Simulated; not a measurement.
**What other settings do to the phonons of TlCl (model cell, started as NiAs type)**

Wanted: the effect of changed and faulty phonon settings on TlCl (model cell, started as NiAs type).

Main program and level: unnamed code; DFT PBEsol, scalar-relativistic, plane waves, PAW; PAW set soft_1.

The structure was built from a prototype and need not be the compound's stable phase.

## (1) The structure

Symmetry: P6_3/mmc, No. 194, hexagonal system. Conventional cell: a = 4.348 Å, b = 4.348 Å, c = 7.724 Å, α = 90.00°, β = 90.00°, γ = 120.00°. Nearest to Tl lie 6 Cl at 3.17 Å. Nearest to Cl lie 6 Tl at 3.17 Å. Farther neighbours and most contacts between anions are not listed.

## (2) Zone-centre response

The cell comes from relaxations at this level that are not shown. The zone centre comes first: it holds the modes that light can see, as far as symmetry allows. The response to a homogeneous field gives the Born charges and the dielectric tensor, and its change with displacement the Raman tensors.

The input, input.yaml:

```yaml
crystal:
  lattice:
    - [4.3475330596, 0.0, 0.0]
    - [-2.1737665298, 3.7650740734, 0.0]
    - [0.0, 0.0, 7.7244658152]
  atoms:
    - { symbol: Tl, position: [0.0, 0.0, 0.0] }
    - { symbol: Tl, position: [0.0, 0.0, 0.5] }
    - { symbol: Cl, position: [0.3333333333, 0.6666666667, 0.25] }
    - { symbol: Cl, position: [0.6666666667, 0.3333333333, 0.75] }
kpoints:
  mp_grid: { grid: [9, 9, 6] }
hamiltonian:
  xc: pbesol
  pseudopotentials: { kind: paw, paw: { folder: soft_1 }, xc_functional: pbe }
scf:
  occupations: { method: fixed }
output:
  eigenvalues: true
phonons:
  method: dfpt
  dielectric: true
  rigid_motions: translations
  raman: true
```

The run is started by

```sh
dft run input.yaml --threads 4 --pin off --max-ram 10240MiB --backend cpu --events-out ev --progress --plain --runs-dir out
```

Numbers of over 12 decimals in the logs are rounded to 6 here.

The program printed:

```text
Engine: dft, x86_64-unknown-linux-gnu
Pseudopotentials: kind: paw
Pseudopotential: Tl, paw, valence charge 13, recommended cutoff 420 eV (normal), soft_1/Tl.paw
Pseudopotential: Cl, paw, valence charge 7, recommended cutoff 420 eV (normal), soft_1/Cl.paw
Functional definition: PBEsol
  exchange = pbesol_x
  correlation = pbesol_c
Crystal: 4 atoms, lattice volume = 126.440 Å³
Basis set: ecut = 420 eV, 2467 PW (Γ), exchange–correlation on 60×60×108 points (8 copies of the dense FFT grid, shifted against one another)
Bands: 24, of which v1, the nominal top of the filled ones, is band 20 counted from 1 (19 counted from 0)
Symmetry: 24 space group operations
k-points: 140 of 486 (irreducible under 2 space group operations, time reversal used)
Non-local potential: Tl, projectors of the file, l = 0: 2, l = 1: 2, l = 2: 2, l = 3: 1
Non-local potential: Cl, projectors of the file, l = 0: 2, l = 1: 2, l = 2: 1
PAW form: soft (Blöchl's): semilocal exchange-correlation on the pseudo side does not see the compensation charge
PAW frozen core: Tl, regenerated for the run's functional, and the local potential with it (the file was generated under x = pbe(κ = 0.804, μ = 0.219515), c = pbe(β = 0.066725))
PAW frozen core: Cl, regenerated for the run's functional, and the local potential with it (the file was generated under x = pbe(κ = 0.804, μ = 0.219515), c = pbe(β = 0.066725))
PAW one-centre angular grid: Tl, 590 points (default); XC on 64 Gauss nodes
PAW one-centre angular grid: Cl, 110 points (default); XC on 64 Gauss nodes
Initial density: superposition of atomic densities (chi_scale 0.1, normalization cell, long waves kept (reshape's long-wave potential 0.00 eV rms))
Initial wavefunctions: pseudopotential atomic-orbital guess
Functional: x = pbesol(κ = 0.804, μ = 0.123457), c = pbesol(β = 0.046)
SCF iter   1: F=—  HF=-24721.966048 eV  |F-HF|=—  |Δ(HF+E_count)|=         —  Δρ=4.12e-2  dr2=4.00e0  ethr=3.10e-3  ⟨swp⟩=5.0  Hψ=13463  notcnv=0  defer=212
preconditioner: auto → Resta (q_TF=auto, 2.252 Å⁻¹)  ε∞=4.0  [insulator: Δε(μ)=1.031 eV  Ē_g=12.105 eV  n_scr=22 (ndim 8)  ℏωp=20.9 eV  f_vac=0.023  ε∞_Penn≈4.0]
SCF iter   2: F=—  HF=-24720.710897 eV  |F-HF|=—  |Δ(HF+E_count)|=    1.26e0  Δρ=1.05e-2  dr2=2.92e-1  ethr=3.10e-3  ⟨swp⟩=3.0  Hψ=8005  notcnv=0  defer=221
SCF iter   3: F=—  HF=-24720.612889 eV  |F-HF|=—  |Δ(HF+E_count)|=   9.80e-2  Δρ=4.64e-3  dr2=4.51e-2  ethr=7.31e-4  ⟨swp⟩=3.8  Hψ=7441  notcnv=0  defer=275
SCF iter   4: F=—  HF=-24720.602054 eV  |F-HF|=—  |Δ(HF+E_count)|=   1.08e-2  Δρ=9.22e-4  dr2=2.22e-3  ethr=1.13e-4  ⟨swp⟩=3.1  Hψ=6180  notcnv=0  defer=278
SCF iter   5: F=—  HF=-24720.603156 eV  |F-HF|=—  |Δ(HF+E_count)|=   1.10e-3  Δρ=3.70e-4  dr2=2.81e-4  ethr=5.55e-6  ⟨swp⟩=2.0  Hψ=4822  notcnv=0  defer=278
SCF iter   6: F=—  HF=-24720.603686 eV  |F-HF|=—  |Δ(HF+E_count)|=   5.30e-4  Δρ=7.41e-5  dr2=9.92e-6  ethr=7.02e-7  ⟨swp⟩=2.0  Hψ=4870  notcnv=0  defer=278
SCF iter   7: F=—  HF=-24720.603720 eV  |F-HF|=—  |Δ(HF+E_count)|=   3.42e-5  Δρ=1.84e-5  dr2=4.42e-7  ethr=2.48e-8  ⟨swp⟩=2.0  Hψ=5883  notcnv=0  defer=98
SCF iter   8: F=—  HF=-24720.603719 eV  |F-HF|=—  |Δ(HF+E_count)|=   8.50e-7  Δρ=3.95e-6  dr2=1.87e-8  ethr=1.10e-9  ⟨swp⟩=2.1  Hψ=6098  notcnv=0  defer=5
SCF iter   9: F=—  HF=-24720.603719 eV  |F-HF|=—  |Δ(HF+E_count)|=   2.15e-8  Δρ=5.57e-7  dr2=5.92e-10  ethr=4.67e-11  ⟨swp⟩=2.0  Hψ=5884  notcnv=0  defer=5
SCF iter  10: F=-24720.603719 eV  HF=-24720.603719 eV  |F-HF|=1.82e-11  |Δ(HF+E_count)|=   1.01e-9  Δρ=1.43e-7  dr2=3.75e-11  ethr=1.00e-12  ⟨swp⟩=9.5  Hψ=22699  notcnv=0
SCF 1 converged in 10 iterations: F = -24720.603719 eV  dr2 = 3.75e-11
  greatest PAW one-centre occupation: 0.967 electrons in one spin orbital (limit 2), on the Tl atom at site 0 (counted from 0), in its partial waves of l = 2
NSCF: frozen V_eff on 4 k-points
DFPT response loops at Γ: preconditioner auto → Resta (q_TF=auto, 2.252 Å⁻¹)  ε∞=5.8 (no band partly filled); β = 1.00, the filter's whole step (`scf.mixing.beta` (0.50) is not read by the response loops at its default; to damp them type it under 1.00, their step now; it binds the ground state too); Broyden in place of MSR1
── the response to a field inside a basis, on 10×10×6 k-points: an SCF that follows is theirs, and a resumed run solves both again ──
Bands: 21, of which v1, the nominal top of the filled ones, is band 20 counted from 1 (19 counted from 0)
k-points: 90
Initial density: handed on by an earlier stage of this run
Initial wavefunctions: pseudopotential atomic-orbital guess (no wavefunctions were taken with the density)
Eigensolver: Dense (90 Hₖ)
SCF iter   1: F=—  HF=-24720.594980 eV  |F-HF|=—  |Δ(HF+E_count)|=         —  Δρ=9.87e-5  dr2=2.26e-6  ethr=1.00e-1
preconditioner: auto → Resta (q_TF=auto, 2.252 Å⁻¹)  ε∞=5.0  [insulator: Δε(μ)=1.881 eV  Ē_g=10.509 eV  n_scr=22 (ndim 8)  ℏωp=20.9 eV  f_vac=0.070  ε∞_Penn≈5.0]
SCF iter   2: F=—  HF=-24720.594982 eV  |F-HF|=—  |Δ(HF+E_count)|=   2.04e-6  Δρ=5.08e-5  dr2=5.73e-7  ethr=5.65e-9
SCF iter   3: F=—  HF=-24720.594983 eV  |F-HF|=—  |Δ(HF+E_count)|=   9.09e-7  Δρ=5.33e-6  dr2=1.16e-8  ethr=1.43e-9
SCF iter   4: F=—  HF=-24720.594983 eV  |F-HF|=—  |Δ(HF+E_count)|=   1.01e-8  Δρ=8.12e-7  dr2=7.93e-10  ethr=2.91e-11
SCF iter   5: F=-24720.594983 eV  HF=-24720.594983 eV  |F-HF|=5.82e-11  |Δ(HF+E_count)|=  6.37e-10  Δρ=1.41e-7  dr2=3.57e-11  ethr=1.98e-12
SCF 1 converged in 5 iterations: F = -24720.594983 eV  dr2 = 3.57e-11
  greatest PAW one-centre occupation: 0.967 electrons in one spin orbital (limit 2), on the Tl atom at site 1 (counted from 0), in its partial waves of l = 2
DFPT response loops at Γ: preconditioner auto → Resta (q_TF=auto, 2.252 Å⁻¹)  ε∞=5.6 (no band partly filled); β = 1.00, the filter's whole step (`scf.mixing.beta` (0.50) is not read by the response loops at its default; to damp them type it under 1.00, their step now; it binds the ground state too); Broyden in place of MSR1
DFPT response loops at Γ: mixed as the last ones told, above
SCF converged after 10 iterations
Free energy (F): -24720.603719 eV
Harris-Foulkes:  -24720.603719 eV  (|F-HF|=1.82e-11)
Internal energy: -24720.603719 eV  (E = F + TS)
E sigma→0 (E₀):  -24720.603719 eV
Fermi energy:    4.544130 eV
--- Per-component energies (eV) ---
  E_band       = -122.565254
  E_kinetic    = 834.362276
  E_local      = -2512.751987  (includes V_loc(G=0)·N_el)
  E_nonlocal   = 699.488129
  E_hartree    = 909.370572
  E_xc         = -582.959028
  E_vxc        = -479.619916  (∫ρ·V_xc dr)
  E_paw        = -21355.259902  (= ΣΔE_a)
  E_vpaw       = -482.785140  (= ΣTr[D̂ρ^β])
  E_aug_tail   = 0.000133  (compensation charges beyond the density's cutoff)
  E_ewald      = -2713.087442
  E_core_change = 0.233530  (= ΣΔE_core)
  E_smearing   = -0.000000  (= −TS)
  E_closure    = -0.000000  (closes the sum)
  Σ components = -24720.603719   (vs F -24720.603719, Δ=0.00e0)
--- Band table (eV; the first three rows and the last of 140) ---
  k-point 0: bands = [... 16 lower, 2.3413, 2.5480, 2.5480, 4.5441, 6.3251, 9.8000, 9.8000, 10.6218]
  k-point 1: bands = [... 16 lower, 2.3556, 2.5346, 2.5346, 4.2663, 6.6905, 9.8304, 9.8304, 10.5232]
  k-point 2: bands = [... 16 lower, 2.4976, 2.4976, 2.6341, 3.7272, 7.4892, 9.6031, 9.9250, 9.9250]
  k-point 139: bands = [... 16 lower, 2.1192, 2.1192, 3.3763, 3.3763, 7.7867, 7.7867, 9.1865, 9.1865]
--- Phonons (Γ-DFPT): 4 representative perturbations + reference, on 140 of 486 k-points (Σ response iterations 12) ---
  k mesh reduced under 2 symmetry operations, with k and −k counted as one. Each operation leaves every solved perturbation unchanged. A smaller set is not considered because the run solves the response to a homogeneous field
  ASR residual: 9.434e-5 → 0.000e0 eV/Å²; symmetrization residual: 2.381e-5 eV/Å²
  ASR residual per site (eV/Å²): 9.43e-5 9.43e-5 5.75e-5 5.75e-5
  Γ frequencies (cm⁻¹): 0.00 0.00 0.00 26.53 26.53 70.43 73.12 79.75 79.75 108.62 108.62 160.64
  ε∞ (high-frequency dielectric tensor):
        4.370506     0.000000     0.000000
        0.000000     4.370506     0.000000
        0.000000     0.000000     5.064358
  ε⁰ (static dielectric tensor: ions relaxed, cell fixed):
       16.906345     0.000000    -0.000000
        0.000000    16.906345    -0.000000
       -0.000000    -0.000000    28.266619
  ε⁰ − ε∞ (ionic part):
       12.535839     0.000000    -0.000000
        0.000000    12.535839    -0.000000
       -0.000000    -0.000000    23.202261
  softest optical mode at Γ: 26.53 cm⁻¹; the repairs (sum rule, projections) moved no ω² at Γ by more than (1.62 cm⁻¹)²
  Born effective charges Z* (e; rows j = field, columns β = displacement):
    site 0:
         1.75905    0.00000   -0.00000
         0.00000    1.75905   -0.00000
         0.00000   -0.00000    2.11365
    site 1:
         1.75905    0.00000    0.00000
         0.00000    1.75905    0.00000
        -0.00000    0.00000    2.11365
    site 2:
        -1.75905   -0.00000   -0.00000
        -0.00000   -1.75905    0.00000
         0.00000    0.00000   -2.11365
    site 3:
        -1.75905    0.00000   -0.00000
         0.00000   -1.75905    0.00000
         0.00000    0.00000   -2.11365
  Z* charge neutrality: 3.141e-3 e pre-enforcement
  solved inside a basis spanned on kpoints, on 10×10×6 k-points transformed towards the longest dipole: ε∞ is read to err by 1.8e-2, Z* by 1.7e-2 e (field_mesh: kpoints solves on kpoints); Z* is corrected for what the basis lacks
  Raman tensors (in the event stream and the table raman_tensors.tsv): an entry may err by 3.8e-3 Å², one of the second-order susceptibility by 4.4e-20 pm/V (basis, points and sum rule); their sum over the sites missed zero by 8.882e-16 Å² ahead of its enforcement
  optical modes at Γ without the LO–TO term, one row a degenerate level:
      ω (cm⁻¹)  modes    IR ((D/Å)²/amu)  static Raman (Å⁴/amu)  depolarisation
         26.53      2             0.0000                 0.0000               —
         70.43      1             6.8235                 0.0000               —
         73.12      1             0.0000                 0.0000               —
         79.75      2             9.4521                 0.0000               —
        108.62      2             0.0000               149.0685           0.750
        160.64      1             0.0000                 0.0000               —
  optical modes at Γ + LO–TO along q̂ = [1.0000, 0.0000, 0.0000]:
      ω (cm⁻¹)  modes    IR ((D/Å)²/amu)  static Raman (Å⁴/amu)  depolarisation
         26.53      2             0.0000                 0.0000               —
         70.43      1             6.8235                 0.0000               —
         73.12      1             0.0000                 0.0000               —
         79.75      1             4.7261                 0.0000               —
        108.62      2             0.0000               149.0685           0.750
        156.84      1             4.7261                 0.0000               —
        160.64      1             0.0000                 0.0000               —
  optical modes at Γ + LO–TO along q̂ = [0.0000, 1.0000, 0.0000]:
      ω (cm⁻¹)  modes    IR ((D/Å)²/amu)  static Raman (Å⁴/amu)  depolarisation
         26.53      2             0.0000                 0.0000               —
         70.43      1             6.8235                 0.0000               —
         73.12      1             0.0000                 0.0000               —
         79.75      1             4.7261                 0.0000               —
        108.62      2             0.0000               149.0685           0.750
        156.84      1             4.7261                 0.0000               —
        160.64      1             0.0000                 0.0000               —
  optical modes at Γ + LO–TO along q̂ = [0.0000, 0.0000, 1.0000]:
      ω (cm⁻¹)  modes    IR ((D/Å)²/amu)  static Raman (Å⁴/amu)  depolarisation
         26.53      2             0.0000                 0.0000               —
         73.12      1             0.0000                 0.0000               —
         79.75      2             9.4521                 0.0000               —
        108.62      2             0.0000               149.0685           0.750
        160.64      1             0.0000                 0.0000               —
        166.40      1             6.8235                 0.0000               —
```

Run time: 3.9 min. Hardware: 4 threads of Intel Xeon Platinum 8488C (Sapphire Rapids), shared host; peak memory 2.3 GiB; 15 min of CPU time.

In the SCF lines HF is the Harris–Foulkes energy and dr2 the Hartree energy of the density residual, in eV; the loop may stop once dr2 is under the threshold and the program's other checks hold. Hψ counts applications of the Hamiltonian.

This step gave:

```
gap on the k-mesh                                       : 1.781 eV
volume per atom                                         : 31.61 Å³
sum-rule residual before enforcement                    : 9.43e-5 eV/Å²
miss of the charge sum rule                             : 0.003141 e
estimated error of the dielectric tensor                : 0.01760
estimated error of the Born charges                     : 0.01733 e
point group                                             : 6/mmm
highest optical mode at the zone centre (no LO-TO term) : 160.6 cm⁻¹
lowest optical zone-centre mode                         : 26.53 cm⁻¹
mean high-frequency dielectric constant                 : 4.602
largest Born charge (third of the trace)                : 1.877 e
mean static dielectric constant                         : 20.69
top of the zone-centre spectrum with the field          : 166.4 cm⁻¹
```

Without the LO-TO term. Patterns of degenerate modes are one choice out of their space. The modes at Γ (shares of kinetic energy by element, %):

```
mode  frequency (cm⁻¹)  symmetry  Tl %  Cl %
   1               0.0  acoustic    85    15
   2               0.0  acoustic    85    15
   3               0.0  acoustic    85    15
   4              26.5       E2u   100     0
   5              26.5       E2u   100     0
   6              70.4       A2u    15    85
   7              73.1       B2u   100     0
   8              79.8       E1u    15    85
   9              79.8       E1u    15    85
  10             108.6       E2g     0   100
  11             108.6       E2g     0   100
  12             160.6       B1g     0   100
```

Displacements in mode 5 (26.5 cm⁻¹), the largest set to 1:
```
Tl1 -1.00 -0.15  0.00
Tl2  1.00  0.15  0.00
Cl3  0.00  0.00  0.00
Cl4  0.00  0.00  0.00
```

Displacements in mode 8 (79.8 cm⁻¹), the largest set to 1:
```
Tl1  0.00 -0.17  0.00
Tl2  0.00 -0.17  0.00
Cl3  0.00  1.00  0.00
Cl4  0.00  1.00  0.00
```

Before it was imposed, the acoustic sum rule was missed by 9.4e-5 eV/Å² and the charge sum rule by 0.0031 e. Small misses are needed for a sound result but don't prove that mesh and cutoff are converged. The lowest optical mode is real, 26.5 cm⁻¹.

[end of part 1 of 3]

[Logs are printed without paths, hosts, clocks, repeated set-up lines and the standing remarks that a program may print on its own settings, such as how far it seeks lower states.]

[Hosts, paths, dates, database ids (printed as entryN), source tags and the programs' standing remarks are cut or masked in the printed files.]
